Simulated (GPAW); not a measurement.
# Magnetic state of free-standing triangular Fe monolayer, spacing 3.024 A from several starts

Does free-standing triangular Fe monolayer, spacing 3.024 A prefer parallel or opposed moments, or none?

Program: GPAW 26.7.0. Level of theory: PBE; plane waves with GPAW's PAW setups, scalar-relativistic. Results are calculated unless marked as measured.

Report form: the programs' logs are mostly left out.

### Step 1. The structure

The cell holds 1 atom: 1 Fe. Its edges and angles: a = 3.024 Å, b = 3.024 Å, c = 14.000 Å, α = 90.0°, β = 90.0°, γ = 120.0°. model lattice. Vacuum lies along c.

### Step 2. Start 1: ferro +

The parallel start comes first: it fits the smallest cell, keeps the most symmetry and shows whether parallel moments form.

order1.py

```python
import json
import numpy as np
from ase import Atoms
from ase.parallel import paropen, parprint
from gpaw import GPAW

atoms = Atoms(['Fe'],
    cell=[[3.024, 0.0, 0.0],
         [-1.512, 2.618861, 0.0],
         [0.0, 0.0, 14.0]],
    scaled_positions=[[0.0, 0.0, 0.5]],
    pbc=True,
    magmoms=[2.8])
atoms.calc = GPAW(mode={'name': 'pw', 'ecut': 550},
    xc='PBE',
    kpts={'size': (10, 10, 1), 'gamma': True},
    occupations={'name': 'fermi-dirac', 'width': 0.01},
    convergence={'density': 1e-05, 'energy': 1e-05},
    maxiter=200,
    eigensolver='rmm-diis',
    symmetry={'tolerance': 1e-4},
    txt='order1.txt')
e = atoms.get_potential_energy(force_consistent=True)
res = {'free_energy': e, 'energy_sigma0': atoms.get_potential_energy(), 'fermi_energy': atoms.calc.get_fermi_level()}
res['moments'] = atoms.get_magnetic_moments().tolist()
res['total'] = atoms.get_magnetic_moment()
parprint('site moments (muB):', np.round(res['moments'], 3))
parprint(f"total moment: {res['total']:.3f} muB")
parprint(f'free energy: {e:.6f} eV')
atoms.calc.write('order1.gpw')
with paropen('results.json', 'w') as f:
    json.dump(res, f)
```

Launch:

```console
> OMP_NUM_THREADS=1 python3 order1.py > order1.log
```

Wall time 16 s (1 MPI rank of Intel Xeon Platinum 8488C (Sapphire Rapids), shared host); peak memory 0.21 GiB.

Numbers from this step:

```yaml
magnetization: 3.220 μB
final_state: ferromagnetic
largest_moment: 3.109 μB
```

After 22 cycles the largest moment stands at 3.11 μB.

### Step 3. Order 2, typed as antiferro q=(0,1/2,0) +-

Another pattern of signs weighs the neighbour shells otherwise.

The cell is doubled to 2 atoms to hold this order. Its mesh is chosen so that both cells sample the same points.

order2.py is the script of step 2 with these lines changed:

```diff
@@ -6,12 +6,13 @@
 
-atoms = Atoms(['Fe'],
+atoms = Atoms(['Fe', 'Fe'],
     cell=[[3.024, 0.0, 0.0],
-         [-1.512, 2.618861, 0.0],
+         [-3.024, 5.237722, 0.0],
          [0.0, 0.0, 14.0]],
-    scaled_positions=[[0.0, 0.0, 0.5]],
+    scaled_positions=[[0.0, 0.0, 0.5],
+         [0.0, 0.5, 0.5]],
     pbc=True,
-    magmoms=[2.8])
+    magmoms=[2.8, -2.8])
 atoms.calc = GPAW(mode={'name': 'pw', 'ecut': 550},
     xc='PBE',
-    kpts={'size': (10, 10, 1), 'gamma': True},
+    kpts={'size': (10, 5, 1), 'gamma': True},
     occupations={'name': 'fermi-dirac', 'width': 0.01},
@@ -21,3 +22,3 @@
     symmetry={'tolerance': 1e-4},
-    txt='order1.txt')
+    txt='order2.txt')
 e = atoms.get_potential_energy(force_consistent=True)
@@ -29,3 +30,3 @@
 parprint(f'free energy: {e:.6f} eV')
-atoms.calc.write('order1.gpw')
+atoms.calc.write('order2.gpw')
 with paropen('results.json', 'w') as f:
```

Launch:

```console
> OMP_NUM_THREADS=1 python3 order2.py > order2.log
```

Run time: 4.6 min. Hardware: 1 MPI rank; peak memory 0.37 GiB.

Read from the output:

```
magnetization  : 0 μB
final state    : antiferromagnetic
largest moment : 3.034 μB
```

It lies 142 meV a seeded atom over the first start, and its largest moment is 3.03 μB against 3.11 μB.

### Step 4. Start 3: no spin polarisation

This run holds no moments, which gives a state to set the others against.

nospin.py

```python
import json
import numpy as np
from ase import Atoms
from ase.parallel import paropen, parprint
from gpaw import GPAW

atoms = Atoms(['Fe'],
    cell=[[3.024, 0.0, 0.0],
         [-1.512, 2.618861, 0.0],
         [0.0, 0.0, 14.0]],
    scaled_positions=[[0.0, 0.0, 0.5]],
    pbc=True)
atoms.calc = GPAW(mode={'name': 'pw', 'ecut': 550},
    xc='PBE',
    kpts={'size': (10, 10, 1), 'gamma': True},
    occupations={'name': 'fermi-dirac', 'width': 0.01},
    convergence={'density': 1e-05, 'energy': 1e-05},
    maxiter=200,
    eigensolver='rmm-diis',
    symmetry={'tolerance': 1e-4},
    txt='nospin.txt')
e = atoms.get_potential_energy(force_consistent=True)
res = {'free_energy': e, 'energy_sigma0': atoms.get_potential_energy(), 'fermi_energy': atoms.calc.get_fermi_level()}
parprint(f'free energy: {e:.6f} eV')
atoms.calc.write('nospin.gpw')
with paropen('results.json', 'w') as f:
    json.dump(res, f)
```

Launch:

```console
> OMP_NUM_THREADS=1 python3 nospin.py > nospin.log
```

The job ended after 10 s (1 MPI rank; peak memory 0.17 GiB).

This step gave:

| Quantity | Value |
| --- | --- |
| final state | non-magnetic (no spin polarisation) |

It lies 1694 meV a seeded atom over the first start.

### Step 5. The states side by side

These are free energies at a smearing of 0.01 eV, so its entropy term is in the differences. They are divided by the number of seeded atoms, so that cells of unlike size compare. Wavevectors q in the names are fractions of the reciprocal vectors of the first run's cell.

Orders:

```tsv
start	final state	typed order kept	energy over the lowest (meV a seeded atom)	largest site moment (μB)	net moment (μB a primitive cell)	mesh matched	CPU time (s)
ferro +	ferromagnetic	yes	0	3.109	3.22	yes	15.82
antiferro q=(0,1/2,0) +-	antiferromagnetic	yes	142.3	3.034	0	yes	274.5
no spin polarisation	non-magnetic	-	1694	0	0	yes	9.86
```

### Step 6. Summary of results

```json
{
  "lowest state found": "ferromagnetic (typed ferro +)",
  "largest site moment": "3.11 μB",
  "next state": "antiferromagnetic, 142 meV a seeded atom higher",
  "energy gained by spin polarisation": "1694 meV a seeded atom"
}
```

What this shows: The lowest state found is ferromagnetic, reached from the start ferro +, with moments up to 3.11 μB. The next state costs 142 meV a seeded atom. This is the lowest of 3 finished starts, no proof of the ground state.

[Logs and program files are shortened in this print: banners, set-up blocks, solver, clock and traceback lines can be left out without a mark of their own.]

[Logs are printed without paths, hosts, clocks, repeated set-up lines and the standing remarks that a program may print on its own settings, such as how far it seeks lower states.]

[Hosts, paths, dates, database ids (printed as entryN), source tags and the programs' standing remarks are cut or masked in the printed files.]

[Where a cell is said to come from a database of computed structures, the database is the Materials Project.]
